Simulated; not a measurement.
## 1T-MnBr2 monolayer in a perpendicular field

Aim: how the 1T-MnBr2 monolayer screens a field along its normal, and what the field does to its bands. A positive field points along +c.

Program: an electronic-structure code. Level of theory: plane-wave DFT, PBE-D3(BJ), built-in PAW (set soft_1); PAW set soft_1. Results are calculated unless marked as measured.

## 1. The structure

The cell holds 3 atoms: 2 Br and 1 Mn. Cell: a = 3.534 Å, b = 3.534 Å, c = 37.027 Å, α = 90.0°, β = 90.0°, γ = 120.0°. Vacuum lies along c.

As a file:

```cif
data_structure
_symmetry_space_group_name_H-M 'P 1'
_symmetry_Int_Tables_number 1
_cell_length_a 3.5344
_cell_length_b 3.5344
_cell_length_c 37.0267
_cell_angle_alpha 90.000
_cell_angle_beta 90.000
_cell_angle_gamma 120.000
_cell_volume 400.56
loop_
_atom_site_label
_atom_site_type_symbol
_atom_site_fract_x
_atom_site_fract_y
_atom_site_fract_z
_atom_site_occupancy
Br1 Br 0.66667 0.33333 0.45913 1
Mn2 Mn 0.00000 0.00000 0.50000 1
Br3 Br 0.33333 0.66667 0.54087 1
```

## 2. Relaxation

The starting cell is a guess, so the in-plane lattice and the atoms are relaxed first, with the slab cut off from its images along the normal.

File input.yaml:

```yaml
crystal:
  lattice:
    - [3.534353, 0.0, 0.0]
    - [-1.7671765, 3.0608394839, 0.0]
    - [0.0, 0.0, 37.026718713]
  atoms:
    - { symbol: Br, position: [0.6666666667, 0.3333333333, 0.4591279106] }
    - { symbol: Mn, position: [0.0, 0.0, 0.5], spin: 4.0 }
    - { symbol: Br, position: [0.3333333333, 0.6666666667, 0.5408720894] }
  periodic: [true, true, false]
magnetization:
  spin_polarized: true
kpoints:
  mp_grid: { grid: [12, 12, 1] }
hamiltonian:
  xc: pbe
  dispersion: d3bj
  pseudopotentials: { kind: paw, paw: { folder: soft_1 } }
scf:
  occupations: { method: fermi_dirac, width: 0.05 }
  convergence: { dr2_threshold: 1.0e-09 }
relax:
  f_tol: 0.004
  max_steps: 90
  cell: {}
output:
  write_potential: true
  write_density: true
  volumetric_format: npy
```

Run with:

```bash
> dft run input.yaml --threads 2 --pin off --max-ram 3072MiB --backend cpu --events-out ev --progress --plain --runs-dir out
```

Numbers of over 12 decimals in the logs are rounded to 6 here.

Output:

```text
Warning: relax.cell: scf.convergence.dr2_threshold = 1e-9 eV is looser than the 1.76787349071e-10 eV advised for a relaxation that steers and ends on the stress (1e-10 eV for each atom of the cell: 3, times the square of relax.cell.stress_2d_tol = 0.05 N/m over 13.0 Å (the atoms' height at the walk's start and 5 Å past either face), 3.838e-2 GPa, over a crystal's default 0.05). What an SCF threshold leaves in a stress goes as its square root, and in the free energy as the threshold itself, and one threshold admits the most on a small cell: [figures from the program's tests cut] Set scf.convergence.dr2_threshold to 1.76787349071e-10 eV or tighter. [rest of the remark cut]
Engine: dft, aarch64-unknown-linux-gnu
Pseudopotentials: kind: paw
Pseudopotential: Br, paw, valence charge 7, recommended cutoff 420 eV (normal), soft_1/Br.paw
Pseudopotential: Mn, paw, valence charge 15, recommended cutoff 420 eV (normal), soft_1/Mn.paw
Functional definition: PBE
  parameter kappa = 0.804
  parameter beta = 0.066725
  exchange = pbe_x(kappa = kappa, mu = beta*pi^2/3)
  correlation = pbe_c(beta = beta)
Crystal: 3 atoms, lattice volume = 400.558 Å³
Basis set: ecut = 420 eV, 7749 PW (Γ), exchange–correlation on 48×48×500 points (8 copies of the dense FFT grid, shifted against one another)
Bands: 21, of which v1, the nominal top of the filled ones, is band 15 counted from 1 (14 counted from 0)
Symmetry: 12 space group operations
Space group: P-3m1 (ITA 164), of the structure as read, at distance tolerance 7.4e-5 Å
Magnetic group: BNS 164.85 (UNI 1315), of the structure as read, at distance tolerance 7.4e-5 Å
k-points: 19 of 144
Non-local potential: Br, projectors of the file, l = 0: 2, l = 1: 2, l = 2: 2
Non-local potential: Mn, projectors of the file, l = 0: 3, l = 1: 2, l = 2: 3, l = 3: 1
PAW form: soft (Blöchl's): semilocal exchange-correlation on the pseudo side does not see the compensation charge
PAW one-centre angular grid: Br, 110 points (default); XC on 64 Gauss nodes
PAW one-centre angular grid: Mn, 590 points (default); XC on 64 Gauss nodes
Initial density: superposition of atomic densities (neutral atoms: chi_scale 0, normalization atom)
Starting moments: Σ|m| = 4 μB on 1 of 3 sites
Initial wavefunctions: pseudopotential atomic-orbital guess
Functional: x = pbe(κ = 0.804, μ = 0.219515), c = pbe(β = 0.066725)
iter 1 solved again at ethr=2.12e-3 eV; its pass at ethr=3.10e-3 eV (dr2=6.16e-1 eV) is discarded
SCF iter   1: F=—  HF=-9466.783826 eV  |F-HF|=—  |Δ(HF+E_count)|=         —  Δρ=1.95e-2 (↑1.95e-2 ↓9.33e-3)  dr2=6.25e-1  dr2_m=6.80e-1  M=4.879 μB ∫|m|=4.881 μB  β_m=0.30  ethr=2.12e-3  ⟨swp⟩=1.1  Hψ=8377  notcnv=0
Mixer restart at iter 1: flushing history
preconditioner: auto → LDOS  [metal: Δε(μ)=0.024 eV  Ē_g=10.024 eV  σ=0.050 eV  W_gap=0.12  n_scr=20 (ndim 8)  ℏωp=8.5 eV  f_vac=0.806  D(μ)=1.59/eV (n_scr^D=8)]
spin=Collinear: LDOS preconditioning applied to the charge; magnetization (m = ρ↑ − ρ↓) channel mixes plain (no charge-response kernel on spin).
SCF iter   2: F=—  HF=-9467.160902 eV  |F-HF|=—  |Δ(HF+E_count)|=   3.77e-1  Δρ=1.32e-2 (↑1.32e-2 ↓7.68e-3)  dr2=2.03e-1  dr2_m=3.65e-1  M=4.960 μB ∫|m|=4.962 μB  β_m=0.61  ethr=2.12e-3  ⟨swp⟩=3.5  Hψ=1479  notcnv=0  defer=9
SCF iter   3: F=—  HF=-9467.697709 eV  |F-HF|=—  |Δ(HF+E_count)|=         —  Δρ=1.05e-3 (↑7.29e-4 ↓1.05e-3)  dr2=1.14e-2  dr2_m=4.80e-4  M=5.000 μB ∫|m|=5.002 μB  β_m=0.61  ethr=6.99e-4  ⟨swp⟩=4.2  Hψ=2172  notcnv=0  defer=17
SCF iter   4: F=—  HF=-9467.695899 eV  |F-HF|=—  |Δ(HF+E_count)|=   1.81e-3  Δρ=8.51e-4 (↑8.51e-4 ↓2.98e-4)  dr2=5.78e-3  dr2_m=6.54e-4  M=5.000 μB ∫|m|=5.002 μB  β_m=0.51  ethr=3.93e-5  ⟨swp⟩=3.1  Hψ=2031  notcnv=0  defer=45
SCF iter   5: F=—  HF=-9467.695304 eV  |F-HF|=—  |Δ(HF+E_count)|=   5.96e-4  Δρ=2.00e-4 (↑1.84e-4 ↓2.00e-4)  dr2=1.57e-4  dr2_m=9.26e-5  M=5.000 μB ∫|m|=5.002 μB  β_m=0.60  ethr=1.99e-5  ⟨swp⟩=3.3  Hψ=1659  notcnv=0  defer=45
SCF iter   6: F=—  HF=-9467.695890 eV  |F-HF|=—  |Δ(HF+E_count)|=   5.87e-4  Δρ=1.19e-4 (↑1.19e-4 ↓6.83e-5)  dr2=2.66e-5  dr2_m=2.45e-5  M=5.000 μB ∫|m|=5.002 μB  β_m=0.73  ethr=5.41e-7  ⟨swp⟩=3.0  Hψ=1648  notcnv=0  defer=46
SCF iter   7: F=—  HF=-9467.695907 eV  |F-HF|=—  |Δ(HF+E_count)|=   1.63e-5  Δρ=4.49e-5 (↑4.49e-5 ↓2.08e-5)  dr2=8.53e-6  dr2_m=2.43e-6  M=5.000 μB ∫|m|=5.002 μB  β_m=0.65  ethr=9.18e-8  ⟨swp⟩=2.8  Hψ=1619  notcnv=0  defer=46
SCF iter   8: F=—  HF=-9467.695906 eV  |F-HF|=—  |Δ(HF+E_count)|=   1.95e-7  Δρ=2.12e-5 (↑2.12e-5 ↓7.51e-6)  dr2=1.61e-6  dr2_m=4.92e-7  M=5.000 μB ∫|m|=5.002 μB  β_m=0.80  ethr=2.94e-8  ⟨swp⟩=2.8  Hψ=1359  notcnv=0  defer=46
SCF iter   9: F=—  HF=-9467.695906 eV  |F-HF|=—  |Δ(HF+E_count)|=   2.80e-7  Δρ=2.09e-6 (↑2.09e-6 ↓1.77e-6)  dr2=4.08e-8  dr2_m=7.17e-9  M=5.000 μB ∫|m|=5.002 μB  β_m=0.84  ethr=5.56e-9  ⟨swp⟩=2.7  Hψ=1451  notcnv=0  defer=46
SCF iter  10: F=—  HF=-9467.695906 eV  |F-HF|=—  |Δ(HF+E_count)|=   1.78e-8  Δρ=1.65e-7 (↑1.65e-7 ↓1.33e-7)  dr2=8.84e-11  dr2_m=5.01e-11  M=5.000 μB ∫|m|=5.002 μB  β_m=0.91  ethr=1.41e-10  ⟨swp⟩=3.1  Hψ=1621  notcnv=0  defer=46
SCF iter  11: F=-9467.695906 eV  HF=-9467.695906 eV  |F-HF|=1.00e-10  |Δ(HF+E_count)|=  8.69e-10  Δρ=3.25e-8 (↑3.25e-8 ↓2.70e-8)  dr2=6.06e-12  dr2_m=2.51e-12  M=5.000 μB ∫|m|=5.002 μB  ethr=1.00e-12  ⟨swp⟩=7.4  Hψ=5402  notcnv=0
WARN: dispersion: an atom stands within reach of a switch of its C6 between two reference coordination numbers of its element: through that C6 alone, e_disp changes by 0.025 eV or more while the distances to its neighbours run over a stretch of 0.05 Å that contains this geometry (sites counted from 0 in the run's list of atoms or, in a supercell that it derives, in that cell's: here a list of 3) — site 1 (Mn): coordination number 5.875 (about 5.68 to 6.07 with every neighbour 0.05 Å farther or nearer), switch near 5.763 between the references 9.885 (weight 1.00) and 1.641 (weight 0.00), e_disp changing by some 0.16 eV. [rest of the remark cut]
SCF 1 converged in 11 iterations: F = -9467.695906 eV  dr2 = 6.06e-12
  greatest PAW one-centre occupation: 1.000 electrons in one spin orbital (limit 2), on the Mn atom at site 1 (counted from 0), in its partial waves of l = 1
relax step   1: F+E_penalty+E_count = -9467.69590615 eV  Δ(F+E_penalty+E_count) = +0.000e0 eV  max|allowed force component| = 1.117e0 eV/Å  Δτ_max = 0.0000 Å  P = +7.660 N/m  Ω = 400.558 Å³  fix = [c, alpha, beta]  reactions: c +0.000 N/m  (11 SCF iters, accepted)
Crystal: 3 atoms, lattice volume = 434.371 Å³
[...]
relax step   6: F+E_penalty+E_count = -9468.23351522 eV  Δ(F+E_penalty+E_count) = -5.709e-3 eV  max|allowed force component| = 3.952e-3 eV/Å  Δτ_max = 0.0000 Å  P = +0.071 N/m  Ω = 466.807 Å³  fix = [c, alpha, beta]  reactions: c +0.000 N/m  stress off target by 7.12e-2 N/m on what of the cell is left free  SCF on the basis re-selected at this cell (its energy is not comparable with the rows above)  (8 SCF iters)
[...]
relax step   7: F+E_penalty+E_count = -9468.23357339 eV  Δ(F+E_penalty+E_count) = -5.818e-5 eV  max|allowed force component| = 5.490e-4 eV/Å  Δτ_max = 0.0029 Å  P = +0.017 N/m  Ω = 468.109 Å³  energy of the carried Pulay correction = -5.124e-5 eV  fix = [c, alpha, beta]  reactions: c +0.000 N/m  (7 SCF iters, accepted)
iter 1 solved again at ethr=2.98e-6 eV; its pass at ethr=3.10e-3 eV (dr2=8.65e-4 eV) is discarded
SCF iter   1: F=—  HF=-9468.233601 eV  |F-HF|=—  |Δ(HF+E_count)|=         —  Δρ=2.71e-6 (↑2.71e-6 ↓1.73e-6)  dr2=1.61e-8  dr2_m=2.21e-9  M=5.000 μB ∫|m|=5.002 μB  β_m=0.65  ethr=2.98e-6  ⟨swp⟩=4.2  Hψ=9494  notcnv=0
eigensolver tolerance schedule: the retry pair's looser diagonalisation over-reported the residual by 53695.55 of it (diagonalisation noise at an unbounded share of the residual, at the tolerance the schedule requests for it); recorded, not acted on — ethr = c·dr2/N_el stays at c = 1.0e-1
preconditioner: auto → Resta (q_TF=auto, 1.716 Å⁻¹)  ε∞=1.7  [insulator: Δε(μ)=1.464 eV  Ē_g=9.642 eV  σ=0.050 eV  W_gap=1.00  n_scr=20 (ndim 8)  ℏωp=7.9 eV  f_vac=0.810  D(μ)=0.00/eV (n_scr^D=0)  ε∞_Penn≈1.7  vacuum switching on, ρ_ref=6.7e-3 e/Å³]
spin=Collinear: Resta preconditioning applied to the charge; magnetization (m = ρ↑ − ρ↓) channel mixes plain (no charge-response kernel on spin).
SCF iter   2: F=—  HF=-9468.233612 eV  |F-HF|=—  |Δ(HF+E_count)|=   1.13e-5  Δρ=2.08e-6 (↑2.08e-6 ↓1.44e-6)  dr2=1.54e-8  dr2_m=1.20e-9  M=5.000 μB ∫|m|=5.002 μB  β_m=0.35  ethr=5.55e-11  ⟨swp⟩=6.3  Hψ=3173  notcnv=0
SCF iter   3: F=—  HF=-9468.233610 eV  |F-HF|=—  |Δ(HF+E_count)|=   2.24e-6  Δρ=1.25e-6 (↑1.25e-6 ↓9.65e-7)  dr2=2.72e-9  dr2_m=4.14e-10  M=5.000 μB ∫|m|=5.002 μB  β_m=0.63  ethr=5.31e-11  ⟨swp⟩=2.1  Hψ=1204  notcnv=0
SCF iter   4: F=—  HF=-9468.233619 eV  |F-HF|=—  |Δ(HF+E_count)|=   9.00e-6  Δρ=3.78e-7 (↑3.78e-7 ↓2.80e-7)  dr2=2.10e-10  dr2_m=5.31e-11  M=5.000 μB ∫|m|=5.002 μB  β_m=0.73  ethr=9.39e-12  ⟨swp⟩=3.0  Hψ=1620  notcnv=0
iter 5 met the thresholds in force, and the SCF goes on: an eigenvalue changes by 4.31 meV, over its tolerance of 0.05 meV (output.eigenvalues, Limitations)
SCF iter   5: F=-9468.233622 eV  HF=-9468.233622 eV  |F-HF|=1.22e-7  |Δ(HF+E_count)|=   3.05e-6  Δρ=9.99e-8 (↑9.99e-8 ↓7.62e-8)  dr2=2.22e-11  dr2_m=2.38e-11  M=5.000 μB ∫|m|=5.002 μB  β_m=0.73  ethr=1.00e-12  ⟨swp⟩=14.0  Hψ=6396  notcnv=0
iter 6 met the thresholds in force, and the SCF goes on: an eigenvalue changes by 2.48 meV, over its tolerance of 0.05 meV (output.eigenvalues, Limitations)
SCF iter   6: F=-9468.233622 eV  HF=-9468.233622 eV  |F-HF|=1.37e-8  |Δ(HF+E_count)|=   1.09e-7  Δρ=5.79e-8 (↑3.98e-8 ↓5.79e-8)  dr2=2.01e-11  dr2_m=8.85e-12  M=5.000 μB ∫|m|=5.002 μB  β_m=1.00  ethr=1.00e-12  ⟨swp⟩=8.0  Hψ=4245  notcnv=0
Mixer restart at iter 6: flushing history
SCF iter   7: F=-9468.233622 eV  HF=-9468.233622 eV  |F-HF|=7.28e-12  |Δ(HF+E_count)|=   1.37e-8  Δρ=2.05e-8 (↑1.40e-8 ↓2.05e-8)  dr2=1.09e-11  dr2_m=3.61e-13  M=5.000 μB ∫|m|=5.002 μB  ethr=1.00e-12  ⟨swp⟩=6.7  Hψ=4048  notcnv=0
SCF 8 converged in 7 iterations: F = -9468.233622 eV  dr2 = 1.09e-11
relax step   8: F+E_penalty+E_count = -9468.23362171 eV  Δ(F+E_penalty+E_count) = -4.832e-5 eV  max|allowed force component| = 5.725e-4 eV/Å  Δτ_max = 0.0000 Å  P = +0.016 N/m  Ω = 468.109 Å³  fix = [c, alpha, beta]  reactions: c +0.000 N/m  stress off target by 1.65e-2 N/m on what of the cell is left free  SCF on the basis re-selected at this cell (its energy is not comparable with the rows above)  (7 SCF iters)
basis re-selected at this cell: Δ(F+E_penalty+E_count) = -4.832e-5 eV, ΔP = -0.000 N/m vs the last step (what re-selecting the basis moved, of the pressure what is left beyond the Pulay correction that the steps carried, after the strain that the cell walked since its last selection, with what the two solves' SCF thresholds leave and, on support functions, any second-order correction that the steps lacked; it is no m [...]
WARN: The output density's exchange-correlation potential varies sharply where the density is thin. Do not read a vacuum level from v_tot or v_xc, or from such a field of the output density. On a cell that repeats whose density bears no net charge and no dipole along the vacuum's axis use v_es (v_loc + v_h of the components); under efield.dipole_correction with no amplitude use v_es + v_field, which holds any externa [...]
SCF converged after 7 iterations
an eigenvalue changed by more than its tolerance at an iteration that met the thresholds in force, so the SCF went on 2 times, its first undamped step at iteration 6: the last check found none over its tolerance
Magnetization: 5.0000 μB (17.0000 up, 12.0000 down)
Absolute magnetization: 5.0007 μB (∫|ρ↑−ρ↓|, with the PAW one-centre terms)
Spin contamination: 0.0075 ħ² per cell (⟨S²⟩ above its minimum at these occupations)
Per-site moments (μB) at R_I (Å): [(0.111206, 1.106446), (4.414636, 1.106446), (0.111206, 1.106446)]
Free energy (F): -9468.233622 eV
Harris-Foulkes:  -9468.233622 eV  (|F-HF|=7.28e-12)
Internal energy: -9468.233622 eV  (E = F + TS)
E sigma→0 (E₀):  -9468.233622 eV
Entropy (-TS):   -0.000000 eV (-0.000 meV/atom)
Fermi energy:    -5.164955 eV
--- Per-component energies (eV) ---
  E_band       = -716.429746
  E_kinetic    = 575.104903
  E_local      = -50786.418812  (includes V_loc(G=0)·N_el)
  E_nonlocal   = 572.927905
  E_hartree    = 24822.386966
  E_xc         = -499.474194
  E_vxc        = -352.564220  (∫ρ·V_xc dr)
  E_paw        = -5961.512479  (= ΣΔE_a)
  E_vpaw       = -370.253312  (= ΣTr[D̂ρ^β])
  E_aug_tail   = 0.000101  (compensation charges beyond the density's cutoff)
  E_ewald      = 21809.396440
  E_disp       = -0.644452  (pairwise vdW)
  E_smearing   = -0.000000  (= −TS)
  E_closure    = 0.000000  (closes the sum)
  Σ components = -9468.233622   (vs F -9468.233622, Δ=0.00e0)
--- Forces (eV/Å), atoms counted from 1 ---
  atom   1  Br    -0.00000000    -0.00000000     0.00057253
  atom   2  Mn    -0.00000000     0.00000000     0.00000000
  atom   3  Br     0.00000000     0.00000000    -0.00057253
  max |Σ_I F_I| component: 1.05e-30 eV/Å
--- 2D stress c σ (N/m, compression-positive) ---
        0.016453       0.000000      -0.000000
       -0.000000       0.016453      -0.000000
       -0.000000      -0.000000       0.000000
  P = ½ c Tr σ = 0.0165 N/m
--- Band table (eV; the first three rows and the last of 38) ---
  k-point 0 ↑: bands = [... 11 lower, -7.9808, -7.8286, -7.4039, -7.4039, -5.8914, -5.8914, -2.6322, -1.2887, ... 2 higher]
  k-point 1 ↑: bands = [... 11 lower, -7.9685, -7.9096, -7.3986, -7.3832, -6.0867, -5.9257, -2.3694, -0.9726, ... 2 higher]
  k-point 2 ↑: bands = [... 11 lower, -8.0608, -7.8289, -7.4215, -7.3841, -6.4321, -5.9944, -1.7803, -0.4613, ... 2 higher]
  k-point 18 ↓: bands = [... 11 lower, -8.3217, -3.8265, -3.6689, -3.6689, -3.0829, -3.0829, 0.1151, 1.4041, ... 2 higher]
  the weakly bound empty levels are not read free of the cell's end (no_gap_told)
--- Relaxed structure (6 steps of the walk, 6 accepted, 2 SCFs on fresh bases) ---
  F+E_penalty+E_count = -9468.23362171 eV   max|allowed force component| = 5.725e-4 eV/Å   (the final SCF, on the basis selected at the relaxed cell)
  cell:  # Å, volume = 468.1091 Å³
    - [3.820768, 0.0, 0]
    - [-1.910384, 3.308882, 0]
    - [0, 0, 37.026718713]
  atoms:
    - { symbol: Br, position: [0.666667, 0.333333, 0.458787] }
    - { symbol: Mn, position: [0, 0, 0.500000] }
    - { symbol: Br, position: [0.333333, 0.666667, 0.541213] }
```

It took 1.7 min on 2 threads of Arm Neoverse V1, shared host; peak memory 0.84 GiB.

The steps of the relaxation:

```
step  energy less that of the first step (eV)  largest force component (eV/Å)  volume (Å³)
   1                                   0.0000                          1.1166       400.56
   2                                  -0.4813                          0.1273       434.37
   3                                  -0.5303                          0.0215       460.29
   4                                  -0.5319                          0.0103       466.20
   5                                  -0.5319                          0.0015       466.81
  6*                                  -0.5376                          0.0040       466.81
   7                                  -0.5377                          0.0005       468.11
  8*                                  -0.5377                          0.0006       468.11
```

Relaxation steps marked * repeat the geometry before them on a plane-wave basis chosen anew for their cell, so energy and pressure can jump there.

Forces are held to the 12 operations that the run works with; a distortion that breaks them can't arise in this run.

```
cell as run  before  after  change
      a (Å)   3.534  3.821  +8.1 %
      b (Å)   3.534  3.821  +8.1 %
```

The atoms that moved most (Å, along periodic axes as changes of fractional coordinates times the final cell, across vacuum about the mean position):

```
atom     dx     dy      dz  length
 Br1  0.000  0.000  -0.013   0.013
 Br3  0.000  0.000   0.013   0.013
```

The relaxed structure:

```xyz
3
Lattice="3.8208 0.0000 0.0000 -1.9104 3.3089 0.0000 0.0000 0.0000 37.0267" Properties=species:S:1:pos:R:3
Br    1.9104    1.1030   16.9874
Mn    0.0000    0.0000   18.5134
Br    0.0000    2.2059   20.0393
```

Numbers from this step:

* total moment: 5.000 μB
* site moments: 0.1112, 4.415, 0.1112 μB

Site moment by atom:

```
atom  site moment (μB)
 Br1              0.11
 Mn2              4.41
 Br3              0.11
```

The lattice constant a goes from 3.534 to 3.821 Å.

(Continued in part 2 of 3.)

[Logs are printed without paths, hosts, clocks, repeated set-up lines and the standing remarks that a program may print on its own settings, such as how far it seeks lower states.]

[Hosts, paths, dates, database ids (printed as entryN), source tags and the programs' standing remarks are cut or masked in the printed files.]

[Maps of the electrostatic potential energy from the program leave out the sawtooth potential of an applied field or a dipole correction, so their vacuum need not be flat; planar profiles and work functions include it.]
